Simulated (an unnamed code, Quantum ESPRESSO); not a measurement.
# Al2SSe, 1 layer against a metal electrode, part 4 of 5

Aim: potential against charge for Al2SSe, 1 layer facing a metal electrode, and the capacitance that follows.

Quantum ESPRESSO 7.5; plane-wave DFT, PBEsol, GBRV ultrasoft pseudopotentials; geometry by the unnamed code with PAW datasets.

So far. Step 8 (Self-consistent run: charge 0.0707 e): The electrode's potential over the Fermi level goes from 9.156 to 12.445 eV, the far face's from 5.786 to 5.747 eV. Step 8 (Self-consistent run: charge 0.0707 e): Gauss's law asks for a slope of 180.95 q/A = 1.092 eV/Å in the gap; the run gives 1.094.

## Step 10: Self-consistent run: between two electrodes with a field of -0.004 Ry/bohr

bc2 puts electrodes at both ends of the cell; esm_efield times the cell length sets the bias between them, and the slab stays neutral.

Input file bc2.in:

```
&control
  prefix = 'bc2'
  outdir = './out'
  pseudo_dir = './pseudo'
  calculation = 'scf'
  tprnfor = .true.
/
&system
  ibrav = 0
  nat = 4
  ntyp = 3
  ecutwfc = 40
  ecutrho = 200
  occupations = 'smearing'
  smearing = 'fd'
  degauss = 0.004
  assume_isolated = 'esm'
  esm_bc = 'bc2'
  esm_efield = -0.004
/
&electrons
  conv_thr = 1e-07
  mixing_beta = 0.4
  electron_maxstep = 120
  mixing_mode = 'local-TF'
/
ATOMIC_SPECIES
  Se  78.9710  se_pbesol_v1.uspp.F.UPF
  Al  26.9815  al_pbesol_v1.uspp.F.UPF
  S   32.0600  s_pbesol_v1.4.uspp.F.UPF
CELL_PARAMETERS angstrom
  3.67772717627545 0.00000000000000 0.00000000000000
  -1.83886358813773 3.18500516284295 -0.00000000000000
  0.00000000000000 -0.00000000000000 20.45087501970000
ATOMIC_POSITIONS crystal
  Se  0.333333333333 0.666666666667 -0.117871980194
  Al  0.000000000000 -0.000000000000 -0.058754228761
  Al  0.000000000000 -0.000000000000 0.067943367283
  S   0.333333333333 0.666666666667 0.117871980194
K_POINTS automatic
  24 24 1 0 0 0
```

Launch:

```bash
> OMP_NUM_THREADS=1 mpirun -n 4 pw.x -nk 4 -in bc2.in > bc2.out
```

Output:

```text
[banner, memory and clock lines left out]
Program PWSCF v.7.5 starts
[citation notice left out]

[...]
Message from routine setup:
[...]
bravais-lattice index     =            0
     lattice parameter (alat)  =       6.9499  a.u.
     unit-cell volume          =    1616.5835 (a.u.)^3
     number of atoms/cell      =            4
     number of atomic types    =            3
     number of electrons       =        18.00
     number of Kohn-Sham states=           13
     kinetic-energy cutoff     =      40.0000  Ry
     charge density cutoff     =     200.0000  Ry
     scf convergence threshold =      1.0E-07
     mixing beta               =       0.4000
     number of iterations used =            8  local-TF  mixing
     Exchange-correlation= SLA  PW   PSX  PSC
                           (   1   4  10   8   0   0   0)

     Effective Screening Medium Method
     Boundary Conditions: Metal-Slab-Metal
     total charge in unit cell        =   0.0000
     field strength                   =  -0.0040 Ry/a.u.
     grid points for fit at edges     =        4

[...]
PseudoPot. # 1 for Se read from file:
     ./pseudo/se_pbesol_v1.uspp.F.UPF
     Pseudo is Ultrasoft + core correction, Zval =  6.0
     Generated by new atomic code, or converted to UPF format
     Using radial grid of  877 points,  6 beta functions with:
                l(1) =   0
                l(2) =   0
                l(3) =   1
                l(4) =   1
                l(5) =   2
                l(6) =   2
     Q(r) pseudized with  8 coefficients,  rinner =    1.300   1.300   1.300
                                                       1.300   1.300

     PseudoPot. # 2 for Al read from file:
     ./pseudo/al_pbesol_v1.uspp.F.UPF
     Pseudo is Ultrasoft + core correction, Zval =  3.0
     Generated by new atomic code, or converted to UPF format
     Using radial grid of  893 points,  3 beta functions with:
                l(1) =   0
                l(2) =   1
                l(3) =   2
     Q(r) pseudized with  8 coefficients,  rinner =    0.900   0.900   0.900
                                                       0.900   0.900

     PseudoPot. # 3 for S  read from file:
     ./pseudo/s_pbesol_v1.4.uspp.F.UPF
     Pseudo is Ultrasoft + core correction, Zval =  6.0
     Generated by new atomic code, or converted to UPF format
     Using radial grid of  907 points,  6 beta functions with:
                l(1) =   0
                l(2) =   0
                l(3) =   1
                l(4) =   1
                l(5) =   2
                l(6) =   2
     Q(r) pseudized with  8 coefficients,  rinner =    1.300   1.300   1.300
                                                       1.300   1.300

     atomic species   valence    mass     pseudopotential
     Se                6.00    78.97100     Se( 1.00)
     Al                3.00    26.98150     Al( 1.00)
     S                 6.00    32.06000     S ( 1.00)

      6 Sym. Ops. (no inversion) found

[...]
number of k points=    61  Fermi-Dirac smearing, width (Ry)=  0.0040
[...]
Dense  grid:    77333 G-vectors     FFT dimensions: (  32,  32, 180)

     Smooth grid:    54935 G-vectors     FFT dimensions: (  27,  27, 160)

     Initial potential from superposition of free atoms

     starting charge      17.9952, renormalised to      18.0000

     negative rho (up, down):  1.689E-04 0.000E+00
     Starting wfcs are   16 randomized atomic wfcs

     Self-consistent Calculation

     iteration #  1     ecut=    40.00 Ry     beta= 0.40
     Davidson diagonalization with overlap
     ethr =  1.00E-02,  avg # of iterations =  5.1

     Threshold (ethr) on eigenvalues was too large:
     Diagonalizing with lowered threshold

     Davidson diagonalization with overlap
     ethr =  8.82E-04,  avg # of iterations =  5.5

     negative rho (up, down):  1.067E-04 0.000E+00

     total energy              =     -80.82172222 Ry
     estimated scf accuracy    <       0.12701069 Ry

     iteration #  2     ecut=    40.00 Ry     beta= 0.40
[...]
negative rho (up, down):  5.411E-05 0.000E+00

[...]
total energy              =     -80.80543589 Ry
     estimated scf accuracy    <       0.06376369 Ry

     iteration #  3     ecut=    40.00 Ry     beta= 0.40
[...]
negative rho (up, down):  8.691E-05 0.000E+00

[...]
total energy              =     -80.85179843 Ry
     estimated scf accuracy    <       0.01373469 Ry

     iteration #  4     ecut=    40.00 Ry     beta= 0.40
[...]
negative rho (up, down):  1.384E-05 0.000E+00

[...]
total energy              =     -80.86901416 Ry
     estimated scf accuracy    <       0.05236731 Ry

     iteration #  5     ecut=    40.00 Ry     beta= 0.40
[...]
negative rho (up, down):  2.919E-04 0.000E+00

[...]
total energy              =     -80.86400312 Ry
     estimated scf accuracy    <       0.04160423 Ry

     iteration #  6     ecut=    40.00 Ry     beta= 0.40
[...]
negative rho (up, down):  2.889E-08 0.000E+00

[...]
total energy              =     -80.85806888 Ry
     estimated scf accuracy    <       0.02426046 Ry

[...]
iteration # 32     ecut=    40.00 Ry     beta= 0.40
[...]
c_bands:  2 eigenvalues not converged
[...]
negative rho (up, down):  2.527E-04 0.000E+00

[...]
total energy              =     -80.86124538 Ry
     estimated scf accuracy    <       0.00000072 Ry

     iteration # 33     ecut=    40.00 Ry     beta= 0.40
[...]
negative rho (up, down):  2.614E-04 0.000E+00

[...]
total energy              =     -80.86124558 Ry
     estimated scf accuracy    <       0.00000025 Ry

     iteration # 34     ecut=    40.00 Ry     beta= 0.40
[...]
c_bands:  2 eigenvalues not converged
     c_bands:  1 eigenvalues not converged
[...]
negative rho (up, down):  2.845E-04 0.000E+00

[...]
total energy              =     -80.86124262 Ry
     estimated scf accuracy    <       0.00000014 Ry

     iteration # 35     ecut=    40.00 Ry     beta= 0.40
[...]
c_bands:  1 eigenvalues not converged
[...]
negative rho (up, down):  2.925E-04 0.000E+00

[...]
End of self-consistent calculation

          k = 0.0000 0.0000 0.0000 (  6803 PWs)   bands (ev):

   -20.2479 -20.1471 -12.3307 -10.2180  -8.5913  -8.5913  -7.4785  -7.4785
    -7.2849  -4.1814  -3.2890  -1.8731  -1.8712

          k = 0.0000 0.0481 0.0000 (  6829 PWs)   bands (ev):

   -20.2332 -20.1331 -12.3157 -10.2080  -8.7026  -8.6123  -7.6424  -7.5068
    -7.2465  -4.0722  -3.1666  -1.9822  -1.8335

[...]
the Fermi energy is    -6.0523 ev

!    total energy              =     -80.86124160 Ry
     estimated scf accuracy    <       0.00000001 Ry
     smearing contrib. (-TS)   =      -0.00000000 Ry
     internal energy E=F+TS    =     -80.86124160 Ry

     The total energy is F=E-TS. E is the sum of the following terms:
     one-electron contribution =   -1418.51248425 Ry
     hartree contribution      =     709.75562763 Ry
     xc contribution           =     -46.19221456 Ry
     ewald contribution        =     674.08782959 Ry

     convergence has been achieved in  35 iterations

     negative rho (up, down):  2.925E-04 0.000E+00

     Forces acting on atoms (cartesian axes, Ry/au):

     atom    1 type  1   force =     0.00000000    0.00000000    0.00381438
     atom    2 type  2   force =     0.00000000    0.00000000   -0.00039280
     atom    3 type  2   force =     0.00000000    0.00000000    0.00154528
     atom    4 type  3   force =     0.00000000    0.00000000   -0.00496011

     Total force =     0.006457     Total SCF correction =     0.000285

[...]
```

Numbers from this step:

```
Fermi energy                                                   : -6.052 eV
slope of the potential below                                   : 0.1472 eV/Å
vacuum line at the lower end of the cell, over the Fermi level : 3.949 eV
slope of the potential above                                   : 0.1473 eV/Å
vacuum line at the upper end of the cell, over the Fermi level : 6.052 eV
```

Electrostatic potential energy of an electron; zero at the Fermi level, which the smearing puts inside the gap. Potential energy, planar mean against z:

```csv
z (Å),"potential energy, planar mean (eV)"
-10.0,3.98
-9.5,4.06
-9.0,4.13
-8.5,4.20
-8.0,4.28
-7.5,4.35
-7.0,4.42
-6.5,4.50
-6.0,4.57
-5.5,4.64
-5.0,4.70
-4.5,4.70
-4.0,4.46
-3.5,3.15
-3.0,-2.78
-2.5,-12.9
-2.0,-10.3
-1.5,-7.68
-1.0,-6.81
-0.5,-1.04
0.0,2.18
0.5,0.692
1.0,-5.01
1.5,-8.60
2.0,-10.3
2.5,-10.7
3.0,-1.37
3.5,3.70
4.0,4.85
4.5,5.15
5.0,5.27
5.5,5.35
6.0,5.43
6.5,5.50
7.0,5.58
7.5,5.65
8.0,5.72
8.5,5.80
9.0,5.87
9.5,5.95
10.0,6.02
```

The set field of -0.103 V/Å over 20.5 Å is a bias of 2.10 V; the two ends of the cell differ by 2.10 eV. The slope in the vacuum is 0.147 eV/Å in size, more than the set field, because the slab carries little of the drop.

## Step 11: Self-consistent run, with degauss = 0.03 and nosym = True

A sensitivity test on the input.

Input file q3.w0.in:

```
&control
  prefix = 'q3.w0'
  outdir = './out'
  pseudo_dir = './pseudo'
  calculation = 'scf'
  tprnfor = .true.
/
&system
  ibrav = 0
  nat = 4
  ntyp = 3
  ecutwfc = 40
  ecutrho = 200
  occupations = 'smearing'
  smearing = 'fd'
  degauss = 0.03
  assume_isolated = 'esm'
  esm_bc = 'bc3'
  tot_charge = 0.0177
  nosym = .true.
/
&electrons
  conv_thr = 1e-08
  mixing_beta = 0.4
  electron_maxstep = 120
  mixing_mode = 'local-TF'
/
ATOMIC_SPECIES
  Se  78.9710  se_pbesol_v1.uspp.F.UPF
  Al  26.9815  al_pbesol_v1.uspp.F.UPF
  S   32.0600  s_pbesol_v1.4.uspp.F.UPF
CELL_PARAMETERS angstrom
  3.67772717627545 0.00000000000000 0.00000000000000
  -1.83886358813773 3.18500516284295 -0.00000000000000
  0.00000000000000 -0.00000000000000 20.45087501970000
ATOMIC_POSITIONS crystal
  Se  0.333333333333 0.666666666667 -0.068974316938
  Al  0.000000000000 -0.000000000000 -0.009856565505
  Al  0.000000000000 -0.000000000000 0.116841030539
  S   0.333333333333 0.666666666667 0.166769643450
K_POINTS automatic
  24 24 1 0 0 0
```

Launch:

```bash
> OMP_NUM_THREADS=1 mpirun -n 4 pw.x -nk 4 -in q3.w0.in > q3.w0.out
```

Output:

```text
[banner, memory and clock lines left out]
Program PWSCF v.7.5 starts
[citation notice left out]

[...]
bravais-lattice index     =            0
     lattice parameter (alat)  =       6.9499  a.u.
     unit-cell volume          =    1616.5835 (a.u.)^3
     number of atoms/cell      =            4
     number of atomic types    =            3
     number of electrons       =        17.98
     number of Kohn-Sham states=           13
     kinetic-energy cutoff     =      40.0000  Ry
     charge density cutoff     =     200.0000  Ry
     scf convergence threshold =      1.0E-08
     mixing beta               =       0.4000
     number of iterations used =            8  local-TF  mixing
     Exchange-correlation= SLA  PW   PSX  PSC
                           (   1   4  10   8   0   0   0)

     Effective Screening Medium Method
     Boundary Conditions: Vacuum-Slab-Metal
     total charge in unit cell        =   0.0177
     grid points for fit at edges     =        4

[...]
PseudoPot. # 1 for Se read from file:
     ./pseudo/se_pbesol_v1.uspp.F.UPF
     Pseudo is Ultrasoft + core correction, Zval =  6.0
     Generated by new atomic code, or converted to UPF format
     Using radial grid of  877 points,  6 beta functions with:
                l(1) =   0
                l(2) =   0
                l(3) =   1
                l(4) =   1
                l(5) =   2
                l(6) =   2
     Q(r) pseudized with  8 coefficients,  rinner =    1.300   1.300   1.300
                                                       1.300   1.300

     PseudoPot. # 2 for Al read from file:
     ./pseudo/al_pbesol_v1.uspp.F.UPF
     Pseudo is Ultrasoft + core correction, Zval =  3.0
     Generated by new atomic code, or converted to UPF format
     Using radial grid of  893 points,  3 beta functions with:
                l(1) =   0
                l(2) =   1
                l(3) =   2
     Q(r) pseudized with  8 coefficients,  rinner =    0.900   0.900   0.900
                                                       0.900   0.900

     PseudoPot. # 3 for S  read from file:
     ./pseudo/s_pbesol_v1.4.uspp.F.UPF
     Pseudo is Ultrasoft + core correction, Zval =  6.0
     Generated by new atomic code, or converted to UPF format
     Using radial grid of  907 points,  6 beta functions with:
                l(1) =   0
                l(2) =   0
                l(3) =   1
                l(4) =   1
                l(5) =   2
                l(6) =   2
     Q(r) pseudized with  8 coefficients,  rinner =    1.300   1.300   1.300
                                                       1.300   1.300

     atomic species   valence    mass     pseudopotential
     Se                6.00    78.97100     Se( 1.00)
     Al                3.00    26.98150     Al( 1.00)
     S                 6.00    32.06000     S ( 1.00)

     No symmetry found

[...]
number of k points=   290  Fermi-Dirac smearing, width (Ry)=  0.0300

     Number of k-points >= 100: set verbosity='high' to print them.

     Dense  grid:    77333 G-vectors     FFT dimensions: (  32,  32, 180)

     Smooth grid:    54935 G-vectors     FFT dimensions: (  27,  27, 160)

     Initial potential from superposition of free atoms

     starting charge      17.9952, renormalised to      17.9823

     negative rho (up, down):  1.689E-04 0.000E+00
     Starting wfcs are   16 randomized atomic wfcs

     Self-consistent Calculation

     iteration #  1     ecut=    40.00 Ry     beta= 0.40
     Davidson diagonalization with overlap
     ethr =  1.00E-02,  avg # of iterations =  5.2

     Threshold (ethr) on eigenvalues was too large:
     Diagonalizing with lowered threshold

     Davidson diagonalization with overlap
     ethr =  8.23E-04,  avg # of iterations =  7.0

     negative rho (up, down):  7.881E-05 0.000E+00

     total energy              =     -80.81793170 Ry
     estimated scf accuracy    <       0.11737114 Ry

     iteration #  2     ecut=    40.00 Ry     beta= 0.40
[...]
negative rho (up, down):  1.740E-05 0.000E+00

[...]
total energy              =     -80.80854577 Ry
     estimated scf accuracy    <       0.05864096 Ry

     iteration #  3     ecut=    40.00 Ry     beta= 0.40
[...]
negative rho (up, down):  1.227E-05 0.000E+00

[...]
total energy              =     -80.84902488 Ry
     estimated scf accuracy    <       0.01476478 Ry

     iteration #  4     ecut=    40.00 Ry     beta= 0.40
[...]
c_bands:  1 eigenvalues not converged
     c_bands:  1 eigenvalues not converged
     c_bands:  1 eigenvalues not converged
     c_bands:  1 eigenvalues not converged
[...]
negative rho (up, down):  5.112E-06 0.000E+00

[...]
total energy              =     -80.86503070 Ry
     estimated scf accuracy    <       0.02885474 Ry

     iteration #  5     ecut=    40.00 Ry     beta= 0.40
[...]
negative rho (up, down):  1.297E-04 0.000E+00

[...]
total energy              =     -80.87184828 Ry
     estimated scf accuracy    <       0.04087614 Ry

     iteration #  6     ecut=    40.00 Ry     beta= 0.40
[...]
negative rho (up, down):  2.324E-04 0.000E+00

[...]
total energy              =     -80.88107662 Ry
     estimated scf accuracy    <       0.05324639 Ry

[...]
iteration # 39     ecut=    40.00 Ry     beta= 0.40
[...]
negative rho (up, down):  2.983E-04 0.000E+00

[...]
total energy              =     -80.85785346 Ry
     estimated scf accuracy    <       0.00000007 Ry

     iteration # 40     ecut=    40.00 Ry     beta= 0.40
[...]
c_bands:  1 eigenvalues not converged
     c_bands:  1 eigenvalues not converged
[...]
negative rho (up, down):  3.051E-04 0.000E+00

[...]
total energy              =     -80.85784977 Ry
     estimated scf accuracy    <       0.00000017 Ry

     iteration # 41     ecut=    40.00 Ry     beta= 0.40
[...]
c_bands:  1 eigenvalues not converged
[...]
negative rho (up, down):  3.123E-04 0.000E+00

[...]
total energy              =     -80.85785014 Ry
     estimated scf accuracy    <       0.00000004 Ry

     iteration # 42     ecut=    40.00 Ry     beta= 0.40
[...]
negative rho (up, down):  2.958E-04 0.000E+00

[...]
End of self-consistent calculation

     Number of k-points >= 100: set verbosity='high' to print the bands.

     the Fermi energy is    -6.6024 ev

!    total energy              =     -80.85785107 Ry
     estimated scf accuracy    <          9.7E-09 Ry
     smearing contrib. (-TS)   =      -0.01824381 Ry
     internal energy E=F+TS    =     -80.83960726 Ry

     The total energy is F=E-TS. E is the sum of the following terms:
     one-electron contribution =   -2916.39777378 Ry
     hartree contribution      =    1458.30895729 Ry
     xc contribution           =     -46.17575175 Ry
     ewald contribution        =    1423.42496099 Ry

     convergence has been achieved in  42 iterations

     negative rho (up, down):  2.958E-04 0.000E+00

     Forces acting on atoms (cartesian axes, Ry/au):

     atom    1 type  1   force =    -0.00000024   -0.00000046    0.00380174
     atom    2 type  2   force =    -0.00000034    0.00000009   -0.00034652
     atom    3 type  2   force =    -0.00000015   -0.00000005    0.00384861
     atom    4 type  3   force =     0.00000073    0.00000042   -0.00732762

     Total force =     0.009115     Total SCF correction =     0.000175

[...]
```

The changed values were drawn from a wide range, not chosen for quality; the comparison shows what they did here together.

Beside the run it was changed from:

```csv
quantity,this run,unchanged run,difference
"vacuum line at the upper end of the cell, over the Fermi level (eV)",6.603,7.495,-0.89
"vacuum line at the lower end of the cell, over the Fermi level (eV)",4.860,5.787,-0.93
SCF iterations,42,28,
```

This run starts from superposed atoms, the unchanged one from a saved density, so their iteration counts don't compare.

Levels move by up to 927 meV, so the change matters at the level of the results.

(Part 4 of 5 ends here.)

[Logs are printed without paths, hosts, clocks, repeated set-up lines and the standing remarks that a program may print on its own settings, such as how far it seeks lower states.]

[Hosts, paths, dates, database ids (printed as entryN), source tags and the programs' standing remarks are cut or masked in the printed files.]

[Maps of the electrostatic potential energy from the unnamed code leave out the sawtooth potential of an applied field or a dipole correction, so their vacuum need not be flat; planar profiles and work functions include it.]
